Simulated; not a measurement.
# Core levels in a random alloy: Ti13Al3 (Al on 19 % of the Ti sites, one arrangement), part 2 of 2

Wanted: how composition and neighbours shift and broaden the core lines of Ti13Al3 (Al on 19 % of the Ti sites, one arrangement).

DFT, PBE, plane-wave PAW, default files, scalar-relativistic.

So far: The structure; Relaxing the atoms.

In doubt: the core-hole state may not be the lowest (step 4), which bears on core levels.

### Step 3. Valence states

The base run gives the projected DOS, from which the spectra are built.

Input file input.yaml:

```yaml
crystal:
  lattice:
    - [-4.3503057759, 2.5635350395, 4.6357397507]
    - [-4.3503057759, 2.5635350395, -4.6357397507]
    - [-2.8623168571, -5.0614478815, 4.6357397507]
  atoms:
    - { symbol: Al, position: [0.8768590148, 0.6241547508, 0.7472957359] }
    - { symbol: Ti, position: [0.3760843214, 0.1278298767, 0.7517455553] }
    - { symbol: Ti, position: [0.2593120734, 0.7620591726, 0.5027470992] }
    - { symbol: Ti, position: [0.758943972, 0.2568695129, 0.4979255409] }
    - { symbol: Ti, position: [0.6287001373, 0.8662445798, 0.2375444425] }
    - { symbol: Ti, position: [0.1282741293, 0.3725245747, 0.2442504454] }
    - { symbol: Ti, position: [0.4906946826, 0.4938893283, 0.0031946457] }
    - { symbol: Ti, position: [0.0011811429, -0.0174057715, -0.0185869144] }
    - { symbol: Ti, position: [0.3348155278, 0.3401003241, 0.5053470308] }
    - { symbol: Ti, position: [0.8347532934, 0.8401625586, 0.5053470308] }
    - { symbol: Ti, position: [0.7048786868, 0.4494814793, 0.2488872304] }
    - { symbol: Ti, position: [0.2005942489, 0.9537659171, 0.2488872304] }
    - { symbol: Al, position: [0.0805680299, 0.5820863064, 0.0016017966] }
    - { symbol: Al, position: [0.5804845099, 0.0821698265, 0.0016017966] }
    - { symbol: Ti, position: [0.9527130489, 0.2189155143, 0.7611056671] }
    - { symbol: Ti, position: [0.4578098472, 0.713818716, 0.7611056671] }
kpoints:
  mp_grid: { grid: [6, 6, 6] }
scf:
  occupations: { method: fermi_dirac, width: 0.08 }
  n_extra_bands: 16
hamiltonian:
  xc: pbe
  pseudopotentials: { kind: paw }
output:
  forces: true
  stress: true
  dos:
    projected: true
    de: 0.05
    e_range: [-30, 12]
    method: { smearing: { sigma: 0.1, scheme: gaussian } }
```

On the command line:

```console
> dft run input.yaml --threads 4 --pin off --max-ram 14336MiB --backend cpu --events-out ev --progress --plain --runs-dir out
```

Numbers of over 12 decimals in the logs are rounded to 6 here.

The log of the run:

```text
[...]
Crystal: 16 atoms, lattice volume = 272.178 Å³
Basis set: ecut = 420 eV, 5343 PW (Γ), exchange–correlation on 96×96×100 points (8 copies of the dense FFT grid, shifted against one another)
Bands: 99, of which v1, the nominal top of the filled ones, is band 83 counted from 1 (82 counted from 0)
Symmetry: 2 space group operations
[...]
k-points: 68 of 216 (time reversal used)
[...]
SCF iter   1: F=—  HF=-34110.649727 eV  |F-HF|=—  |Δ(HF+E_count)|=         —  Δρ=6.19e-3  dr2=1.75e-1  ethr=1.77e-3  ⟨swp⟩=7.2  Hψ=27867  notcnv=0
[...]
SCF iter   7: F=-34110.639518 eV  HF=-34110.639518 eV  |F-HF|=3.54e-8  |Δ(HF+E_count)|=   6.75e-8  Δρ=3.68e-6  dr2=5.28e-8  ethr=6.06e-11  ⟨swp⟩=6.8  Hψ=23337  notcnv=0
SCF 1 converged in 7 iterations: F = -34110.639518 eV  dr2 = 5.28e-8
[...]
SCF converged after 7 iterations
Free energy (F): -34110.639518 eV
[...]
Internal energy: -34110.310899 eV  (E = F + TS)
E sigma→0 (E₀):  -34110.475208 eV
Entropy (-TS):   -0.328619 eV (-20.539 meV/atom)
Fermi energy:    12.388630 eV
[...]
--- Forces (eV/Å), atoms counted from 1 ---
  atom   1  Al    -0.01618213     0.00255195    -0.00000000
  atom   2  Ti     0.00031902     0.00335507     0.00000000
  atom   3  Ti    -0.00109530    -0.00331449     0.00000000
  atom   4  Ti     0.00801904    -0.00319513     0.00000000
  atom   5  Ti     0.00537074    -0.00061723     0.00000000
  atom   6  Ti     0.00963686     0.01189317     0.00000000
  atom   7  Ti    -0.00543654     0.00877793     0.00000000
  atom   8  Ti     0.00104489    -0.00274981     0.00000000
  atom   9  Ti    -0.00551881    -0.00615309     0.00213576
  atom  10  Ti    -0.00551881    -0.00615309    -0.00213576
  atom  11  Ti    -0.00316169     0.00161220     0.00684810
  atom  12  Ti    -0.00316169     0.00161220    -0.00684810
  atom  13  Al     0.00543800    -0.00243757    -0.00076183
  atom  14  Al     0.00543800    -0.00243757     0.00076183
  atom  15  Ti     0.00240048    -0.00137033    -0.00069988
  atom  16  Ti     0.00240048    -0.00137033     0.00069988
  max |Σ_I F_I| component: 7.47e-6 eV/Å
--- Stress (GPa, compression-positive) ---
       -0.016801       0.022148       0.000000
        0.022148       0.033821       0.000000
        0.000000       0.000000       0.008849
  P = ⅓ Tr σ = 0.0086 GPa (0.086 kbar)
--- Band table (eV; the first three rows and the last of 68) ---
  k-point 0: bands = [... 79 lower, 12.0334, 12.1148, 12.1501, 12.2629, 12.5710, 12.6931, 12.8377, 12.8523, ... 12 higher]
  k-point 1: bands = [... 79 lower, 12.0465, 12.1533, 12.1535, 12.2785, 12.6527, 12.7022, 12.8095, 12.8685, ... 12 higher]
  k-point 2: bands = [... 79 lower, 12.0358, 12.1389, 12.2451, 12.2969, 12.6059, 12.6499, 12.7517, 12.8710, ... 12 higher]
  k-point 67: bands = [... 79 lower, 11.9110, 12.1365, 12.3376, 12.4019, 12.4678, 12.5065, 12.6226, 12.7727, ... 12 higher]
```

The job ended after 69 s (4 threads of Arm Neoverse V1, shared host; peak memory 1.6 GiB).

Numbers from this step:

```
free energy                                    : -34110.6395 eV
energy at zero smearing                        : -34110.4752 eV
smearing term TS                               : 0.3286 eV
pressure                                       : 0.008623 GPa
zero of energy                                 : Fermi level
share of occupied states in no projected shell : 0.0254 of the occupied states in the window
DOS at the Fermi level                         : 13.17 states/eV/cell
```

The DOS has structure finer than the step of the table below, so its rows give means over 0.5 eV, whole bins alone (the curve runs from -9.32 to 0.775 eV). Peaks (eV: height): total -6.92: 3.92, -1.82: 17.8, -0.72: 25.3; Ti 3d -0.72: 20.6; Ti 4s -3.73: 2.47, -2.73: 2.70, -2.23: 2.80, -1.82: 2.48; Al 3p -3.73: 1.53, -3.33: 1.69, -2.23: 2.62, -0.72: 1.89; Al 3s -6.92: 1.65, -6.12: 1.50, -5.03: 1.02, -3.73: 0.461.

* holds the states left over by the projection beside any projected weight of its own. Table of DOS by E, zero at the Fermi level; means over each step; values in states/eV/cell:

```csv
E (eV),total,Ti 3d,Ti 4s,Al 3p,Al 3s,Ti 4p*
-8.5,0,0,0,0,0,0
-8.0,0.00201,6.2e-5,0.00131,3.7e-5,5.9e-4,8.8e-6
-7.5,0.705,0.0259,0.423,0.0223,0.228,0.00636
-7.0,2.80,0.158,1.29,0.161,1.15,0.0470
-6.5,0.740,0.0563,0.291,0.0580,0.321,0.0146
-6.0,2.87,0.308,1.07,0.290,1.14,0.0604
-5.5,1.87,0.263,0.602,0.257,0.703,0.0407
-5.0,2.68,0.477,0.833,0.421,0.894,0.0588
-4.5,1.95,0.253,0.994,0.406,0.252,0.0414
-4.0,3.96,0.699,1.87,0.970,0.337,0.0842
-3.5,5.03,1.21,2.02,1.39,0.293,0.109
-3.0,6.75,2.37,2.26,1.73,0.240,0.144
-2.5,10.3,5.31,2.43,2.22,0.181,0.202
-2.0,14.7,9.95,2.37,1.94,0.103,0.325
-1.5,16.2,13.0,1.38,1.24,0.0980,0.455
-1.0,21.0,17.2,1.23,1.63,0.104,0.895
-0.5,22.9,19.2,0.979,1.29,0.110,1.35
0.0,16.2,14.2,0.516,0.639,0.0798,0.787
0.5,25.4,22.3,0.668,1.13,0.157,1.09
```

Sums over each group's atoms; a table of it gives point samples, which can step over narrow peaks. Table of DOS of the group by E, zero at the Fermi level; values in states/eV:

```csv
E (eV),Ti: Ti 3d,Ti: Ti 4s,Al: Al 3p,Al: Al 3s
-9.28,0,0,0,0
-8.88,0,0,0,0
-8.28,0,0,0,0
-7.67,0.00355,0.0711,0.00236,0.0330
-7.28,0.0619,0.880,0.0588,0.523
-6.88,0.232,1.58,0.237,1.62
-6.28,0.109,0.576,0.117,0.462
-5.67,0.263,0.452,0.210,0.797
-5.28,0.272,0.816,0.323,0.605
-4.88,0.532,0.638,0.390,0.937
-4.28,0.395,1.69,0.688,0.260
-3.67,1.15,2.20,1.39,0.395
-3.27,1.53,2.12,1.55,0.263
-2.88,2.86,2.44,1.91,0.240
-2.27,7.96,2.65,2.53,0.128
-1.68,11.7,1.76,1.42,0.0949
-1.27,14.6,1.07,1.19,0.105
-0.88,18.6,1.29,1.81,0.0972
-0.28,15.4,0.637,0.775,0.0844
-0.07,11.7,0.453,0.500,0.0580
0.33,21.1,0.686,1.16,0.146
0.72,23.6,0.661,1.10,0.174
```

This run's widths, added to any smearing of the DOS itself: Gaussian 0.6 eV, Lorentzian 0.1 eV plus 0.03 an eV of depth. Table of intensity by binding energy, zero at the Fermi level; values in % of the maximum within 13 eV:

```csv
binding energy (eV),21.2 eV,60 eV,900 eV,1486.7 eV,5950 eV
-1.0,1.36,1.36,1.45,1.54,1.45
-0.5,5.33,5.33,5.35,5.38,3.80
0.0,41.8,41.8,40.9,40.2,24.1
0.5,94.7,94.7,93.9,93.2,60.1
1.0,92.6,92.6,93.6,94.6,69.8
1.5,72.4,72.5,76.3,80.6,75.8
2.0,53.3,53.6,63.0,72.9,95.9
2.5,31.6,32.1,45.1,58.4,99.9
3.0,16.2,16.6,30.5,44.7,93.5
3.5,8.72,9.10,22.5,36.2,84.9
4.0,5.20,5.50,17.7,30.4,75.8
4.5,3.08,3.29,12.8,22.5,55.8
5.0,2.96,3.18,13.6,24.0,55.8
5.5,2.40,2.61,13.2,23.6,55.3
6.0,2.04,2.24,13.6,24.9,59.4
6.5,1.31,1.46,10.6,19.8,48.3
7.0,1.21,1.37,12.1,23.0,57.6
7.5,0.602,0.679,5.94,11.3,29.1
8.0,0.240,0.260,1.59,2.96,7.45
8.5,0.150,0.158,0.642,1.13,2.71
9.0,0.117,0.122,0.401,0.684,1.58
```

Maxima picked by a test of local sharpness, so broad peaks and shoulders can be missing; peaks within 0.45 eV of a curve's cut are left out. Valence peaks, by row:

```csv
photon energy (eV),binding energy (eV),height (% of the maximum within 13 eV),main shell,its share (%)
21.2,0.7,100,Ti 3d,99.42
60,0.7,100,Ti 3d,99.08
900,6.9,12.34,Al 3s,56.09
900,5.9,13.88,Al 3s,55.83
900,5.1,13.76,Al 3s,48.08
900,0.7,100,Ti 3d,88.94
1487,6.9,23.36,Al 3s,55.45
1487,5.9,25.28,Al 3s,57.36
1487,5.1,24.27,Al 3s,50.99
1487,0.75,100,Ti 3d,79.66
5950,6.95,58.4,Ti 4s,52.98
5950,5.95,59.98,Al 3s,50.66
5950,5.15,56.57,Ti 4s,51.76
5950,2.4,100,Ti 4s,84.36
5950,0.9,70.04,Ti 4s,62.19
```

The intensity has structure finer than the step of the table below, so its rows give means over 0.5 eV, whole bins alone (the curve runs from -9.32 to 1.38 eV). Peaks (eV: height): Al K-beta -2.42: 99.9; Al K-beta, E along x -2.33: 99.2; Al K-beta, E along y -2.42: 118; Al K-beta, E along z -2.52: 83.0; Al L2,3 -6.92: 93.0, -5.92: 99.9.

Shapes are the site's partial DOS without matrix elements, which overweights lines from ligand s bands. The intensity by emission energy less the core level's binding energy, zero at the Fermi level; means over each step; values in % of the unpolarised maximum:

```csv
emission energy less the core level's binding energy (eV),Al K-beta,"Al K-beta, E along x","Al K-beta, E along y","Al K-beta, E along z","Al L2,3",Ti L-alpha
-9.0,1.05,0.991,0.891,1.26,1.26,0.194
-8.5,1.39,1.30,1.12,1.75,2.24,0.237
-8.0,2.11,1.94,1.53,2.87,6.93,0.321
-7.5,4.01,3.61,2.46,5.97,35.0,0.558
-7.0,6.97,5.99,3.75,11.2,83.9,0.943
-6.5,9.30,6.60,4.57,16.7,70.5,1.20
-6.0,13.5,8.65,6.69,25.2,93.4,1.82
-5.5,17.7,15.9,11.5,25.7,84.4,2.31
-5.0,22.8,25.3,18.5,24.5,78.2,2.91
-4.5,31.4,32.8,31.8,29.4,42.6,3.37
-4.0,49.5,49.1,53.2,46.1,35.3,5.51
-3.5,68.4,70.0,72.4,62.8,32.4,9.35
-3.0,86.0,87.4,93.9,76.5,26.6,17.2
-2.5,98.4,97.8,115,82.5,20.0,32.8
-2.0,91.4,94.2,103,76.6,12.7,54.1
-1.5,76.0,80.8,79.5,67.5,11.4,73.5
-1.0,73.7,76.9,74.0,70.1,11.8,92.3
-0.5,58.4,59.9,56.6,57.9,11.2,91.9
0.0,26.9,28.1,24.9,26.0,4.59,44.3
0.5,9.09,9.39,8.61,8.54,0.524,8.87
1.0,4.34,4.48,4.31,4.09,0.239,2.81
```

Recipe: projected DOS times atomic cross section and asymmetry factor (unpolarised light, 54.7° from the beam), occupied states only, Fermi edge at 300 K, a Lorentzian width of 0.1 eV growing by 0.03 eV per eV of binding energy, and a resolution of 0.6 eV. Curves are cut 10 eV under the photon energy, above any shell that the free atom's threshold puts out of reach, or at the lower edge of the window: 9.3 eV at 21.2 eV, 9.3 eV at 60 eV, 9.3 eV at 900 eV, 9.3 eV at 1486.7 eV and 9.3 eV at 5950 eV. A star in tables and legends marks shells that hold the states left over by the projection (2.5 % of the filled ones), a stand-in for orbitals that the files don't project on. Matrix elements of the solid and inelastic losses aren't modelled, nor non-dipole terms, which matter above 3 keV.

Share of each shell in the spectrum's area (%), by photon energy:

```csv
shell,21.2 eV,60 eV,900 eV,1486.7 eV,5950 eV
Al 3s,0.5,0.7,9.7,14.7,20.8
Al 3p,0.5,1.3,4.1,3.9,1.5
Ti 4s,0.8,0.9,18.3,31.5,68.9
Ti 4p*,0.1,0.1,1.2,1.5,1.1
Ti 3d,98.1,97.0,66.7,48.4,7.7
```

The largest force component on a free atom is 0.016 eV/Å, so the atoms are at rest for these settings too. At the Fermi level the DOS is 13.17 states/eV a cell, and on the broadened curves Ti 3d holds 88 % of the total there.

### Step 4. Core holes

XPS shifts tell sites apart. Each chosen atom gets a core hole in a self-consistent pass of its own.

Input file input.yaml:

```yaml
crystal:
  lattice:
    - [-4.3503057759, 2.5635350395, 4.6357397507]
    - [-4.3503057759, 2.5635350395, -4.6357397507]
    - [-2.8623168571, -5.0614478815, 4.6357397507]
  atoms:
    - { symbol: Al_h, position: [0.8768590148, 0.6241547508, 0.7472957359] }
    - { symbol: Ti, position: [0.3760843214, 0.1278298767, 0.7517455553] }
    - { symbol: Ti_h, position: [0.2593120734, 0.7620591726, 0.5027470992] }
    - { symbol: Ti, position: [0.758943972, 0.2568695129, 0.4979255409] }
    - { symbol: Ti, position: [0.6287001373, 0.8662445798, 0.2375444425] }
    - { symbol: Ti, position: [0.1282741293, 0.3725245747, 0.2442504454] }
    - { symbol: Ti, position: [0.4906946826, 0.4938893283, 0.0031946457] }
    - { symbol: Ti, position: [0.0011811429, -0.0174057715, -0.0185869144] }
    - { symbol: Ti, position: [0.3348155278, 0.3401003241, 0.5053470308] }
    - { symbol: Ti, position: [0.8347532934, 0.8401625586, 0.5053470308] }
    - { symbol: Ti_h, position: [0.7048786868, 0.4494814793, 0.2488872304] }
    - { symbol: Ti, position: [0.2005942489, 0.9537659171, 0.2488872304] }
    - { symbol: Al_h, position: [0.0805680299, 0.5820863064, 0.0016017966] }
    - { symbol: Al_h, position: [0.5804845099, 0.0821698265, 0.0016017966] }
    - { symbol: Ti, position: [0.9527130489, 0.2189155143, 0.7611056671] }
    - { symbol: Ti_h, position: [0.4578098472, 0.713818716, 0.7611056671] }
kpoints:
  mp_grid: { grid: [6, 6, 6] }
scf:
  occupations: { method: fermi_dirac, width: 0.08 }
  n_extra_bands: 16
hamiltonian:
  xc: pbe
  pseudopotentials: { kind: paw }
output:
  forces: true
  core_levels:
    shells: { Ti_h: "2p", Al_h: "2p" }
    counted_from: fermi_level
    add_spin: false
```

The log of the run:

```text
[...]
Crystal: 16 atoms, lattice volume = 272.178 Å³
Basis set: ecut = 420 eV, 5343 PW (Γ), exchange–correlation on 96×96×100 points (8 copies of the dense FFT grid, shifted against one another)
Bands: 99, of which v1, the nominal top of the filled ones, is band 83 counted from 1 (82 counted from 0)
Symmetry: 1 space group operations
[...]
k-points: 112 of 216 (time reversal used)
[...]
SCF iter   1: F=—  HF=-34110.649281 eV  |F-HF|=—  |Δ(HF+E_count)|=         —  Δρ=6.18e-3  dr2=1.75e-1  ethr=1.77e-3  ⟨swp⟩=7.1  Hψ=45663  notcnv=0
[...]
SCF iter   7: F=-34110.639518 eV  HF=-34110.639518 eV  |F-HF|=3.58e-8  |Δ(HF+E_count)|=   6.75e-8  Δρ=3.74e-6  dr2=5.41e-8  ethr=6.06e-11  ⟨swp⟩=6.8  Hψ=38434  notcnv=0
SCF 1 converged in 7 iterations: F = -34110.639518 eV  dr2 = 5.41e-8
[...]
── core hole 1/6: 2p of Al_h 0 ──
── 2p of Al_h 0: 72.163 eV over the cell without the hole, in 9 iterations ──
── core hole 2/6: 2p of Ti_h 2 ──
── 2p of Ti_h 2: 453.793 eV over the cell without the hole, in 9 iterations ──
── core hole 3/6: 2p of Ti_h 10 ──
── 2p of Ti_h 10: 453.849 eV over the cell without the hole, in 9 iterations ──
── core hole 4/6: 2p of Al_h 12 ──
── 2p of Al_h 12: 72.023 eV over the cell without the hole, in 9 iterations ──
── core hole 5/6: 2p of Al_h 13 ──
── 2p of Al_h 13: 72.023 eV over the cell without the hole, in 9 iterations ──
── core hole 6/6: 2p of Ti_h 15 ──
── 2p of Ti_h 15: 453.811 eV over the cell without the hole, in 9 iterations ──
SCF converged after 7 iterations
Free energy (F): -34110.639518 eV
[...]
Internal energy: -34110.310899 eV  (E = F + TS)
E sigma→0 (E₀):  -34110.475208 eV
Entropy (-TS):   -0.328619 eV (-20.539 meV/atom)
Fermi energy:    12.388631 eV
[...]
--- Forces (eV/Å), atoms counted from 1 ---
  atom   1  Al_h    -0.01618193     0.00255025     0.00000077
  atom   2  Ti       0.00031472     0.00335419    -0.00000021
  atom   3  Ti_h    -0.00109455    -0.00331457    -0.00000058
  atom   4  Ti       0.00801806    -0.00319586    -0.00000061
  atom   5  Ti       0.00537099    -0.00061477    -0.00000056
  atom   6  Ti       0.00963979     0.01189449    -0.00000157
  atom   7  Ti      -0.00543488     0.00878008    -0.00000042
  atom   8  Ti       0.00104351    -0.00275183    -0.00000069
  atom   9  Ti      -0.00551853    -0.00615440     0.00213776
  atom  10  Ti      -0.00551836    -0.00615396    -0.00213624
  atom  11  Ti_h    -0.00316005     0.00161555     0.00685049
  atom  12  Ti      -0.00316035     0.00161511    -0.00684921
  atom  13  Al_h     0.00543843    -0.00243673    -0.00076116
  atom  14  Al_h     0.00543755    -0.00243681     0.00076155
  atom  15  Ti       0.00239799    -0.00137332    -0.00070220
  atom  16  Ti_h     0.00239890    -0.00137304     0.00070172
  max |Σ_I F_I| component: 8.68e-6 eV/Å
--- Band table (eV; the first three rows and the last of 112) ---
  k-point 0: bands = [... 79 lower, 12.0334, 12.1148, 12.1501, 12.2629, 12.5710, 12.6931, 12.8377, 12.8523, ... 12 higher]
  k-point 1: bands = [... 79 lower, 12.0465, 12.1533, 12.1535, 12.2785, 12.6527, 12.7022, 12.8095, 12.8685, ... 12 higher]
  k-point 2: bands = [... 79 lower, 12.0358, 12.1389, 12.2451, 12.2969, 12.6059, 12.6499, 12.7517, 12.8710, ... 12 higher]
  k-point 111: bands = [... 79 lower, 11.9110, 12.1365, 12.3376, 12.4019, 12.4678, 12.5065, 12.6226, 12.7727, ... 12 higher]
--- Core levels from the Fermi level (as output.core_levels.counted_from types it; a hole's nearest image at 6.9 Å) ---
  the holes have no spin, as output.core_levels.add_spin types it
  atom         alike  shell      binding/eV   shift/eV difference/eV images/eV   SCF
  Al_h 0           1     2p          72.163     +0.000        72.163         –     9
  Ti_h 2           1     2p         453.793     +0.000       453.793         –     9
  Ti_h 10          1     2p         453.849     +0.056       453.849         –     9
  Al_h 12          1     2p          72.023     -0.140        72.023         –     9
  Al_h 13          1     2p          72.023     -0.140        72.023         –     9
  Ti_h 15          1     2p         453.811     +0.019       453.811         –     9
  the dataset of Al_h with a 2p hole: scattering error 0.001 eV (0.004 eV in the local channel); free atom: scalar-relativistic, large and small components
  the two lines of Al_h's 2p: 2p1/2 +0.276 eV and 2p3/2 -0.138 eV off its levels, 1 : 2 in strength
  the dataset of Ti_h with a 2p hole: scattering error 0.003 eV; free atom: scalar-relativistic, large and small components
  the two lines of Ti_h's 2p: 2p1/2 +3.743 eV and 2p3/2 -1.871 eV off its levels, 1 : 2 in strength
```

Run time: 14 min. Hardware: 4 threads; peak memory 2.3 GiB; 55 min of CPU time.

Numbers from this step:

* symmetry operations: 1

Each level is the free energy with the hole less that without it. The electron goes to the Fermi level, so the difference is a binding energy from E_F. The hole's nearest image is 6.9 Å away, and the holes carry no spin, so absolute levels are rough.

```csv
atom,region,shell,level (eV),shift (eV),j lines (eV),doubts
Al1,-,2p,72.16,+0.14,72.44 / 72.02,-
Ti3,-,2p,453.79,-0.02,457.54 / 451.92,-
Ti11,-,2p,453.85,+0.04,457.59 / 451.98,-
Al13,-,2p,72.02,-0.00,72.30 / 71.88,-
Al14,-,2p,72.02,+0.00,72.30 / 71.88,-
Ti16,-,2p,453.81,+0.00,457.55 / 451.94,-
```

Levels of p, d and f shells are means over their two j lines, weighted by degeneracy; the splitting comes from the atom's own solve. Shifts count from the last listed atom of each element.

The Al 2p lines of the listed atoms alone (other atoms of the cell aren't counted), as Gaussians 0.5 eV wide, no depth weighting. Intensity against Al 2p level; read off at these points:

Al 2p level (eV), intensity (%) and a bar:
```
    70.80          0 
    71.00          0 
    71.20          0 
    71.40          5 ##
    71.60         30 #########
    71.80         79 ########################
    71.98        100 ##############################
    72.00        100 ##############################
    72.20         80 ########################
    72.40         54 ################
    72.60         25 #######
    72.80          6 ##
    73.00          1 
    73.20          0 
    73.40          0
```

The Ti 2p lines of the listed atoms alone (other atoms of the cell aren't counted), as Gaussians 0.3 eV wide, no depth weighting. The intensity by Ti 2p level; read off at these points:

```csv
Ti 2p level (eV),intensity (%)
451.20,0
451.40,0.0134
451.60,2.96
451.80,52.9
451.94,99.4
452.00,90.9
452.20,14.7
452.40,0.241
452.60,3.0e-4
452.80,0
453.00,0
453.20,0
453.40,0
453.60,0
453.80,0
454.00,0
454.20,0
454.40,0
454.60,0
454.80,0
455.00,0
455.20,0
455.40,0
455.60,0
455.80,0
456.00,0
456.20,0
456.40,0
456.60,0
456.80,0
457.00,0.00488
457.20,1.06
457.40,23.3
457.57,49.8
457.60,47.5
457.80,9.24
458.00,0.165
458.20,3.1e-4
```

### Step 5. Summary of results

```json
{
  "spread of the Al level over the listed sites": "0.14 eV",
  "spread of the Ti level over the listed sites": "0.06 eV",
  "strongest listed peak within 13 eV of the zero, at 1486.7 eV": "0.8 eV binding, mostly Ti 3d",
  "strongest listed peak within 13 eV of the zero, at 21.2 eV": "0.7 eV binding, mostly Ti 3d",
  "Ti 3d centre of the filled part": "-1.33 eV (3.0 states an atom)"
}
```

**Reading.** Over the listed sites the core levels spread as follows: Al 0.14 eV and Ti 0.06 eV. At 21.2 eV the valence spectrum has its highest listed peak within 8.85 eV at 0.7 eV (Ti 3d). At 1486.7 eV the valence spectrum has its highest listed peaks within 8.85 eV at 0.8 eV (Ti 3d) and 5.9 eV (Al 3s). The shell named is the one with most of the intensity, cross sections included, not always the one with most states there. In the main run, from 1486.7 eV towards hard X-rays the Ti 4s share grows by 37 points, as its cross section falls more slowly with photon energy than those of the shells it gains on. Shifts mix charge transfer, volume and screening, so their sign doesn't give the direction of charge flow by itself.

[Logs are printed without paths, hosts, clocks, repeated set-up lines and the standing remarks that a program may print on its own settings, such as how far it seeks lower states.]

[Hosts, paths, dates, database ids (printed as entryN), source tags and the programs' standing remarks are cut or masked in the printed files.]

[Maps of the electrostatic potential energy from the program leave out the sawtooth potential of an applied field or a dipole correction, so their vacuum need not be flat; work functions include it.]
